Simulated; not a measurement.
## O on Cu(100): change of the work function

Wanted: Δφ(θ) for O/Cu(100), starting from the hollow site.

Main program and level: unnamed code; plane-wave DFT, PBE, built-in PAW.

Report form: the programs' logs are mostly left out.

### 1. The structure

The cell holds 4 atoms: 4 Cu. Cell: a = 2.553 Å, b = 2.553 Å, c = 23.415 Å, α = 90.0°, β = 90.0°, γ = 90.0°. Vacuum lies along c.

### 2. The clean slab

The bare slab comes first, as the zero from which every change is counted. The two lowest layers are held at bulk places and the upper ones relax. The dipole correction removes the false field that a one-sided slab makes across the periodic vacuum, so each face gets a flat vacuum level of its own.

input.yaml

```yaml
crystal:
  lattice:
    - [2.5526554801, 0.0, 0.0]
    - [0.0, 2.5526554801, 0.0]
    - [0.0, 0.0, 23.415]
  atoms:
    - { symbol: Cu, position: [0.5, 0.5, 0.3843689942] }
    - { symbol: Cu, position: [0.0, 0.0, 0.4614563314] }
    - { symbol: Cu, position: [0.5, 0.5, 0.5385436686] }
    - { symbol: Cu, position: [0.0, 0.0, 0.6156310058] }
kpoints:
  mp_grid: { grid: [12, 12, 1] }
hamiltonian:
  xc: pbe
scf:
  occupations: { method: fermi_dirac, width: 0.1 }
  convergence: { dr2_threshold: 1.0e-08 }
efield:
  axis: 3
  dipole_correction: true
  ramp_position: 0.97
  ramp_width: 0.06
relax:
  f_tol: 0.02
  max_steps: 60
  constraints: [{ sites: [0, 1] }]
output:
  write_potential: true
  write_density: true
  volumetric_format: npy
```

Started as:

```bash
> dft run input.yaml --threads 4 --pin off --max-ram 16384MiB --backend cpu --events-out ev --progress --plain --runs-dir out
```

Wall time 18 s (4 threads of Arm Neoverse V1, shared host); peak memory 0.5 GiB.

Relaxation path:

| step | energy less that of the first step (eV) | largest force component (eV/Å) |
| --- | --- | --- |
| 1 | 0.0000 | 0.2181 |
| 2 | -0.0019 | 0.1395 |
| 3 | -0.0033 | 0.0021 |

The run keeps the 8 symmetry operations that it works with, so distortions that break them were not tested.

The atoms that moved most (Å):

| atom | dx | dy | dz | length |
| --- | --- | --- | --- | --- |
| Cu3 | 0.000 | 0.000 | 0.031 | 0.031 |

Final coordinates:

```xyz
4
Lattice="2.5527 0.0000 0.0000 0.0000 2.5527 0.0000 0.0000 0.0000 23.4150" Properties=species:S:1:pos:R:3
Cu    1.2763    1.2763    9.0000
Cu    0.0000    0.0000   10.8050
Cu    1.2763    1.2763   12.6413
Cu    0.0000    0.0000   14.4180
```

This step gave:

- energy at zero smearing: -26499.4726 eV
- work function, upper face: 4.571 eV
- dipole along the normal: 4.05e-4 e·Å

Running mean over 1.805 Å of the planar mean; the ramp of the sawtooth is left out. Table of electron's electrostatic potential energy less the Fermi level by z:

z (Å), electron's electrostatic potential energy less the Fermi level (eV) and a bar from the least value:
```
      3.0       4.58 ##############################
      3.5       4.58 ##############################
      4.0       4.58 ##############################
      4.5       4.58 ##############################
      5.0       4.58 ##############################
      5.5       4.57 ##############################
      6.0       4.54 ##############################
      6.5       4.45 ##############################
      7.0       4.10 #############################
      7.5       2.70 ##########################
      8.0      -1.44 #################
      8.5      -6.20 ######
      9.0      -8.30 ##
      9.5      -8.63 #
     10.0      -8.72 #
     10.5      -8.78 
     11.0      -8.72 #
     11.5      -8.54 #
     12.0      -8.55 #
     12.5      -8.77 
     13.0      -8.94 
     13.5      -9.00 
     14.0      -8.80 
     14.5      -8.20 ##
     15.0      -5.53 ########
     15.5      -0.62 ###################
     16.0       3.08 ###########################
     16.5       4.18 #############################
     17.0       4.46 ##############################
     17.5       4.54 ##############################
     18.0       4.56 ##############################
     18.5       4.57 ##############################
     19.0       4.57 ##############################
     19.5       4.57 ##############################
     20.0       4.57 ##############################
```

The relaxation took 3 steps and lowered the energy by 0.0033 eV; the largest force on the free atoms ends at 0.0021 eV/Å.

The work function of the upper face is 4.57 eV.

### 3. The covered slab, k-mesh 4×4×1, coverage 0.111 ML

System of this step: Cu36O (O/Cu(100)). The cell holds 37 atoms: 36 Cu and 1 O. Its edges and angles: a = 7.658 Å, b = 7.658 Å, c = 24.367 Å, α = 90.0°, β = 90.0°, γ = 90.0°. Vacuum lies along c.

The clean slab as it ended is repeated in the plane and the adsorbate is set on one face; the cell's size fixes the coverage, and the k-mesh shrinks with it to keep the sampling density about even. Adsorbate and upper layers relax, since the dipole depends on the height.

input.yaml

```yaml
crystal:
  lattice:
    - [7.6579664403, 0.0, 0.0]
    - [0.0, 7.6579664403, 0.0]
    - [0.0, 0.0, 24.3672467303]
  atoms:
    - { symbol: Cu, position: [0.1666666667, 0.1666666667, 0.3693482526] }
    - { symbol: Cu, position: [0.0, 0.0, 0.4434230966] }
    - { symbol: Cu, position: [0.1666666667, 0.1666666667, 0.5187836797] }
    - { symbol: Cu, position: [0.0, 0.0, 0.5916946468] }
    - { symbol: Cu, position: [0.1666666667, 0.5, 0.3693482526] }
    - { symbol: Cu, position: [0.0, 0.3333333333, 0.4434230966] }
    - { symbol: Cu, position: [0.1666666667, 0.5, 0.5187836797] }
    - { symbol: Cu, position: [0.0, 0.3333333333, 0.5916946468] }
[... 25 atom lines left out ...]
    - { symbol: Cu, position: [0.6666666667, 0.6666666667, 0.4434230966] }
    - { symbol: Cu, position: [0.8333333333, 0.8333333333, 0.5187836797] }
    - { symbol: Cu, position: [0.6666666667, 0.6666666667, 0.5916946468] }
    - { symbol: O, position: [0.1666666667, 0.1666666667, 0.6306517474] }
kpoints:
  mp_grid: { grid: [4, 4, 1] }
hamiltonian:
  xc: pbe
scf:
  occupations: { method: fermi_dirac, width: 0.1 }
  convergence: { dr2_threshold: 1.0e-08 }
efield:
  axis: 3
  dipole_correction: true
  ramp_position: 0.97
  ramp_width: 0.06
relax:
  f_tol: 0.02
  max_steps: 60
  constraints:
    - { sites: [0, 1, 4, 5, 8, 9, 12, 13, 16, 17, 20, 21, 24, 25, 28, 29, 32, 33] }
output:
  write_potential: true
  write_density: true
  volumetric_format: npy
```

The job ended after 16 min (4 threads; peak memory 10 GiB).

This run has no spin polarisation, although Cu can carry a moment.

Relaxation path:

| step | energy less that of the first step (eV) | largest force component (eV/Å) |
| --- | --- | --- |
| 1 | 0.0000 | 0.7494 |
| 2 | -0.0576 | 0.5106 |
| 3 | -0.1185 | 0.0507 |
| 4 | -0.1195 | 0.0257 |
| 5 | -0.1198 | 0.0009 |

Forces are held to the 8 operations that the run works with; a distortion that breaks them can't arise in this run.

The atoms that moved most (Å):

| atom | dx | dy | dz | length |
| --- | --- | --- | --- | --- |
| O37 | 0.000 | 0.000 | -0.095 | 0.095 |
| Cu3 | 0.000 | 0.000 | -0.075 | 0.075 |
| Cu4 | -0.019 | -0.019 | 0.067 | 0.073 |
| Cu8 | -0.019 | 0.019 | 0.067 | 0.073 |
| Cu16 | 0.019 | -0.019 | 0.067 | 0.073 |
| Cu20 | 0.019 | 0.019 | 0.067 | 0.073 |
| Cu19 | -0.011 | -0.011 | 0.015 | 0.022 |
| Cu31 | 0.011 | -0.011 | 0.015 | 0.022 |

Final coordinates:

```
Cu O
1.0
     7.65797    0.00000    0.00000
     0.00000    7.65797    0.00000
     0.00000    0.00000   24.36725
Cu O
36 1
Cartesian
  1.2763 1.2763 9.0000
  0.0000 0.0000 10.8050
  1.2763 1.2763 12.5662
  -0.0192 -0.0192 14.4854
  1.2763 3.8290 9.0000
  0.0000 2.5527 10.8050
  1.2763 3.8171 12.6445
  -0.0192 2.5719 14.4854
  1.2763 6.3816 9.0000
  0.0000 5.1053 10.8050
  1.2763 6.3935 12.6445
  -0.0040 5.1053 14.3982
  3.8290 1.2763 9.0000
  2.5527 0.0000 10.8050
  3.8171 1.2763 12.6445
  2.5719 -0.0192 14.4854
  3.8290 3.8290 9.0000
  2.5527 2.5527 10.8050
  3.8177 3.8177 12.6567
  2.5719 2.5719 14.4854
  3.8290 6.3816 9.0000
  2.5527 5.1053 10.8050
  3.8177 6.3929 12.6567
  2.5567 5.1053 14.3982
  6.3816 1.2763 9.0000
  5.1053 0.0000 10.8050
  6.3935 1.2763 12.6445
  5.1053 -0.0040 14.3982
  6.3816 3.8290 9.0000
  5.1053 2.5527 10.8050
  6.3929 3.8177 12.6567
  5.1053 2.5567 14.3982
  6.3816 6.3816 9.0000
  5.1053 5.1053 10.8050
  6.3929 6.3929 12.6567
  5.1053 5.1053 14.4211
  1.2763 1.2763 15.2727
```

This step gave:

| Property | Result |
| --- | --- |
| energy at zero smearing | -239062.1490 eV |
| work function, upper face | 4.751 eV |
| work function, lower face | 4.547 eV |
| dipole along the normal | -0.06596 e·Å |
| step between the vacuum levels | 0.2035 eV |

Running mean over 1.805 Å of the planar mean; the ramp of the sawtooth is left out. Table of electron's electrostatic potential energy less the Fermi level by z:

| z (Å) | electron's electrostatic potential energy less the Fermi level (eV) |
| --- | --- |
| 3.0 | 4.55 |
| 3.5 | 4.55 |
| 4.0 | 4.55 |
| 4.5 | 4.55 |
| 5.0 | 4.54 |
| 5.5 | 4.54 |
| 6.0 | 4.51 |
| 6.5 | 4.42 |
| 7.0 | 4.07 |
| 7.5 | 2.67 |
| 8.0 | -1.45 |
| 8.5 | -6.19 |
| 9.0 | -8.29 |
| 9.5 | -8.63 |
| 10.0 | -8.72 |
| 10.5 | -8.78 |
| 11.0 | -8.72 |
| 11.5 | -8.52 |
| 12.0 | -8.52 |
| 12.5 | -8.72 |
| 13.0 | -8.80 |
| 13.5 | -8.78 |
| 14.0 | -8.76 |
| 14.5 | -8.58 |
| 15.0 | -6.24 |
| 15.5 | -1.33 |
| 16.0 | 2.72 |
| 16.5 | 4.22 |
| 17.0 | 4.63 |
| 17.5 | 4.72 |
| 18.0 | 4.74 |
| 18.5 | 4.75 |
| 19.0 | 4.75 |
| 19.5 | 4.75 |
| 20.0 | 4.75 |
| 20.5 | 4.75 |
| 21.0 | 4.75 |

The relaxation took 5 steps and lowered the energy by 0.12 eV; the largest force on the free atoms ends at 9.2e-4 eV/Å.

The covered face has 4.75 eV, +0.18 eV against the clean one; the bare back face has moved by -0.03 eV, a measure of how thin the slab is.

### 4. Adsorbate added, k-mesh 6×6×1, coverage 0.25 ML

System of this step: Cu16O (O/Cu(100)). The cell holds 17 atoms: 16 Cu and 1 O. Cell: a = 5.105 Å, b = 5.105 Å, c = 24.367 Å, α = 90.0°, β = 90.0°, γ = 90.0°. Vacuum lies along c.

Another coverage, to see how the dipoles act on each other as their distance changes.

input.yaml

```yaml
crystal:
  lattice:
    - [5.1053109602, 0.0, 0.0]
    - [0.0, 5.1053109602, 0.0]
    - [0.0, 0.0, 24.3672467303]
  atoms:
    - { symbol: Cu, position: [0.25, 0.25, 0.3693482526] }
    - { symbol: Cu, position: [0.0, 0.0, 0.4434230966] }
    - { symbol: Cu, position: [0.25, 0.25, 0.5187836797] }
    - { symbol: Cu, position: [0.0, 0.0, 0.5916946468] }
    - { symbol: Cu, position: [0.25, 0.75, 0.3693482526] }
    - { symbol: Cu, position: [0.0, 0.5, 0.4434230966] }
    - { symbol: Cu, position: [0.25, 0.75, 0.5187836797] }
    - { symbol: Cu, position: [0.0, 0.5, 0.5916946468] }
    - { symbol: Cu, position: [0.75, 0.25, 0.3693482526] }
    - { symbol: Cu, position: [0.5, 0.0, 0.4434230966] }
    - { symbol: Cu, position: [0.75, 0.25, 0.5187836797] }
    - { symbol: Cu, position: [0.5, 0.0, 0.5916946468] }
    - { symbol: Cu, position: [0.75, 0.75, 0.3693482526] }
    - { symbol: Cu, position: [0.5, 0.5, 0.4434230966] }
    - { symbol: Cu, position: [0.75, 0.75, 0.5187836797] }
    - { symbol: Cu, position: [0.5, 0.5, 0.5916946468] }
    - { symbol: O, position: [0.25, 0.25, 0.6306517474] }
kpoints:
  mp_grid: { grid: [6, 6, 1] }
hamiltonian:
  xc: pbe
scf:
  occupations: { method: fermi_dirac, width: 0.1 }
  convergence: { dr2_threshold: 1.0e-08 }
efield:
  axis: 3
  dipole_correction: true
  ramp_position: 0.97
  ramp_width: 0.06
relax:
  f_tol: 0.02
  max_steps: 60
  constraints: [{ sites: [0, 1, 4, 5, 8, 9, 12, 13] }]
output:
  dos: { projected: true, e_range: [-8, 4] }
  write_potential: true
  write_density: true
  volumetric_format: npy
  elf: true
```

Elapsed: 3.8 min, on 4 threads; peak memory 3 GiB.

Step by step:

| step | energy less that of the first step (eV) | largest force component (eV/Å) |
| --- | --- | --- |
| 1 | 0.0000 | 0.7596 |
| 2 | -0.0530 | 0.5192 |
| 3 | -0.1075 | 0.0410 |
| 4 | -0.1075 | 0.0399 |
| 5 | -0.1085 | 0.0013 |

Relaxation step 4 was tried and not accepted.

Forces are held to the 8 operations that the run works with; a distortion that breaks them can't arise in this run.

The atoms that moved most (Å):

| atom | dx | dy | dz | length |
| --- | --- | --- | --- | --- |
| O17 | 0.000 | 0.000 | -0.093 | 0.093 |
| Cu3 | 0.000 | 0.000 | -0.088 | 0.088 |
| Cu15 | 0.000 | 0.000 | 0.080 | 0.080 |
| Cu4 | -0.009 | -0.009 | 0.048 | 0.050 |
| Cu12 | 0.009 | -0.009 | 0.048 | 0.050 |
| Cu8 | -0.009 | 0.009 | 0.048 | 0.050 |
| Cu16 | 0.009 | 0.009 | 0.048 | 0.050 |
| Cu11 | 0.000 | 0.000 | -0.009 | 0.009 |

Final coordinates:

```cif
data_structure
_symmetry_space_group_name_H-M 'P 1'
_symmetry_Int_Tables_number 1
_cell_length_a 5.1053
_cell_length_b 5.1053
_cell_length_c 24.3672
_cell_angle_alpha 90.000
_cell_angle_beta 90.000
_cell_angle_gamma 90.000
_cell_volume 635.11
loop_
_atom_site_label
_atom_site_type_symbol
_atom_site_fract_x
_atom_site_fract_y
_atom_site_fract_z
_atom_site_occupancy
Cu1 Cu 0.25000 0.25000 0.36935 1
Cu2 Cu 0.00000 0.00000 0.44342 1
Cu3 Cu 0.25000 0.25000 0.51517 1
Cu4 Cu 0.99816 0.99816 0.59366 1
Cu5 Cu 0.25000 0.75000 0.36935 1
Cu6 Cu 0.00000 0.50000 0.44342 1
Cu7 Cu 0.25000 0.75000 0.51841 1
Cu8 Cu 0.99816 0.50184 0.59366 1
Cu9 Cu 0.75000 0.25000 0.36935 1
Cu10 Cu 0.50000 0.00000 0.44342 1
Cu11 Cu 0.75000 0.25000 0.51841 1
Cu12 Cu 0.50184 0.99816 0.59366 1
Cu13 Cu 0.75000 0.75000 0.36935 1
Cu14 Cu 0.50000 0.50000 0.44342 1
Cu15 Cu 0.75000 0.75000 0.52208 1
Cu16 Cu 0.50184 0.50184 0.59366 1
O17 O 0.25000 0.25000 0.62685 1
```

Numbers from this step:

| Item | Value |
| --- | --- |
| energy at zero smearing | -106564.7778 eV |
| work function, upper face | 4.963 eV |
| work function, lower face | 4.467 eV |
| dipole along the normal | -0.07138 e·Å |
| step between the vacuum levels | 0.4956 eV |

The density of states has structure finer than the step of the table below, so its rows give means over 0.25 eV, whole bins alone (the curve runs from -8 to 1.98 eV). Peaks (eV: height): -2.830: 80.6, -2.770: 97.7, -2.380: 102, -2.260: 79.6, -1.860: 80.5, -1.800: 98.9, -1.740: 94.7.

Table of density of states by energy, zero at the Fermi level; means over each step:

energy (eV), density of states (states/eV a cell) and a bar:
```
    -7.75          1 
    -7.50          1 
    -7.25          1 
    -7.00          2 
    -6.75          4 #
    -6.50          2 
    -6.25          4 #
    -6.00          5 #
    -5.75          8 ###
    -5.50          6 ##
    -5.25          8 ###
    -5.00          8 ###
    -4.75         12 ####
    -4.50         16 ######
    -4.25         21 ########
    -4.00         36 #############
    -3.75         33 ############
    -3.50         35 #############
    -3.25         41 ###############
    -3.00         46 #################
    -2.75         56 #####################
    -2.50         54 ####################
    -2.25         65 ########################
    -2.00         64 ########################
    -1.75         80 ##############################
    -1.50         53 ####################
    -1.25         14 #####
    -1.00         12 ####
    -0.75          6 ##
    -0.50          6 ##
    -0.25          5 ##
     0.00          6 ##
     0.25          6 ##
     0.50          5 ##
     0.75          4 #
     1.00          5 ##
     1.25          3 #
     1.50          6 ##
     1.75          4 #
```

Projected DOS per atom over height of the atomic layer and energy from the Fermi level. Layers: Cu4 Cu4 Cu4 Cu4 O from below.

Values in states/eV, 22 rows by 5 columns, each cell a mean:
```
0.14 0.15 0.17 0.16 0.14
0.12 0.13 0.12 0.14 0.11
0.20 0.21 0.17 0.22 0.25
0.26 0.27 0.22 0.26 0.29
0.30 0.28 0.28 0.32 0.46
0.28 0.22 0.21 0.35 0.50
0.51 0.41 0.40 0.84 0.97
3.06 2.09 2.24 2.00 0.64
5.82 3.46 3.81 4.89 0.31
4.73 3.04 3.03 4.41 0.33
3.29 3.39 3.30 3.39 0.34
2.16 2.92 2.81 2.41 0.36
1.36 2.15 2.53 1.65 0.49
1.02 2.84 2.33 0.94 0.46
0.57 1.32 1.07 0.50 0.66
0.33 0.52 0.58 0.41 1.40
0.13 0.25 0.26 0.32 1.82
0.14 0.24 0.26 0.47 2.10
0.11 0.20 0.18 0.19 0.47
0.14 0.20 0.22 0.18 0.27
0.03 0.11 0.12 0.04 0.05
0.03 0.12 0.12 0.03 0.03
```
Columns: height of the atomic layer (Å) from 9 to 15.3 (not evenly spaced); rows upwards: energy from the Fermi level (eV) from -7.96 to 1.95.

ELF in the ca plane at fractional y = 0.250, with atoms of Cu and O within 0.2 Å of it. It is the smooth field of the valence electrons, not physical close to the nuclei.

Values, 8 rows by 16 columns, each cell a mean:
```
0.10 0.18 0.20 0.23 0.24 0.20 0.20 0.22 0.14 0.04 0.01 0.00 0.00 0.00 0.00 0.00
0.09 0.21 0.52 0.20 0.21 0.40 0.34 0.24 0.17 0.04 0.00 0.00 0.00 0.00 0.00 0.00
0.09 0.19 0.38 0.21 0.22 0.31 0.27 0.24 0.16 0.04 0.00 0.00 0.00 0.00 0.00 0.00
0.10 0.20 0.21 0.25 0.24 0.22 0.22 0.21 0.15 0.06 0.01 0.00 0.00 0.00 0.00 0.00
0.09 0.18 0.20 0.23 0.24 0.20 0.19 0.20 0.54 0.37 0.04 0.00 0.00 0.00 0.00 0.00
0.09 0.21 0.52 0.20 0.22 0.44 0.29 0.33 0.68 0.69 0.11 0.00 0.00 0.00 0.00 0.00
0.09 0.19 0.38 0.21 0.23 0.34 0.24 0.29 0.73 0.64 0.09 0.00 0.00 0.00 0.00 0.00
0.10 0.20 0.21 0.25 0.25 0.22 0.21 0.18 0.36 0.23 0.03 0.00 0.00 0.00 0.00 0.00
```
Columns run along c (16.0 Å, from fractional 0.28 to 0.94 of the cell), rows up along a (5.1 Å). Atoms in or near the plane, at fractional coordinates: Cu at (0.37, 0.25), Cu at (0.52, 0.25), Cu at (0.37, 0.75), Cu at (0.52, 0.75), O at (0.63, 0.25).

Electrostatic potential energy in the ca plane at fractional y = 0.250, with atoms of Cu and O within 0.2 Å of it. With pseudopotentials it is smooth inside the atoms' cores, unlike the true potential.

Ten even steps from '0' (-50 eV) to '9' (7 eV), each cell a mean:
```
99999888999999988899989999999999999999999999
99997425899999742589999999999999999999999999
99984001689998400168999999999999999999999999
99983000589998300058999999999999999999999999
99986113799998620279999999999999999999999999
99998667899999866789999999999999999999999999
99999889999899988999989999999999999999999999
99999888999999888899989999999999999999999999
99997425899998633589997579999999999999999999
99984001689998300269983127999999999999999999
99983000589997200169982027999999999999999999
99986113799998511379995358999999999999999999
99998667899999866789998899999999999999999999
99999889999899988999989999999999999999999999
```
Columns run along c (16.0 Å, from fractional 0.28 to 0.94 of the cell; values clipped at the 3rd and 97th percentile), rows up along a (5.1 Å). Atoms in or near the plane, at fractional coordinates: Cu at (0.37, 0.25), Cu at (0.52, 0.25), Cu at (0.37, 0.75), Cu at (0.52, 0.75), O at (0.63, 0.25).

Valence density in the ca plane at fractional y = 0.250, with atoms of Cu and O within 0.2 Å of it. It is the smooth field of the valence electrons, not physical close to the nuclei.

Values in e/Å³, 8 rows by 16 columns, each cell a mean:
```
 0  0  1  0  0  1  1  0  0  0  0  0  0  0  0  0
 0  2 20  0  0 13 10  0  0  0  0  0  0  0  0  0
 0  2 12  0  0  8  6  0  0  0  0  0  0  0  0  0
 0  0  0  0  0  0  0  0  0  0  0  0  0  0  0  0
 0  0  1  0  0  1  1  0  1  0  0  0  0  0  0  0
 0  2 20  0  0 16  7  0  4  1  0  0  0  0  0  0
 0  2 12  0  0  9  4  0  3  0  0  0  0  0  0  0
 0  0  0  0  0  0  0  0  0  0  0  0  0  0  0  0
```
Columns run along c (16.0 Å, from fractional 0.28 to 0.94 of the cell), rows up along a (5.1 Å). Atoms in or near the plane, at fractional coordinates: Cu at (0.37, 0.25), Cu at (0.52, 0.25), Cu at (0.37, 0.75), Cu at (0.52, 0.75), O at (0.63, 0.25).

The relaxation took 5 steps and lowered the energy by 0.11 eV; the largest force on the free atoms ends at 0.0013 eV/Å.

By hand: a sheet of dipoles makes a step −p/(ε₀A) in the electron's potential. With e/ε₀ = 180.95 V·Å, p = -0.07138 e·Å and A = 26.06 Å², that is −180.95 × (-0.07138) / 26.06 = +0.496 eV, and the two vacuum levels of the run differ by +0.496 eV.

The covered face has 4.96 eV, +0.39 eV against the clean one; the bare back face has moved by -0.11 eV, a measure of how thin the slab is.

[end of part 1 of 2]

[Logs are printed without paths, hosts, clocks, repeated set-up lines and the standing remarks that a program may print on its own settings, such as how far it seeks lower states.]

[Hosts, paths, dates, database ids (printed as entryN), source tags and the programs' standing remarks are cut or masked in the printed files.]

[Maps of the electrostatic potential energy from the program leave out the sawtooth potential of an applied field or a dipole correction, so their vacuum need not be flat; planar profiles and work functions include it.]

[The density of states shown here was stored with 400 of the rows of the run's finer table, so its peaks can read low, often by over a quarter, or be missed, and its means over a window can be off by a tenth or more.]
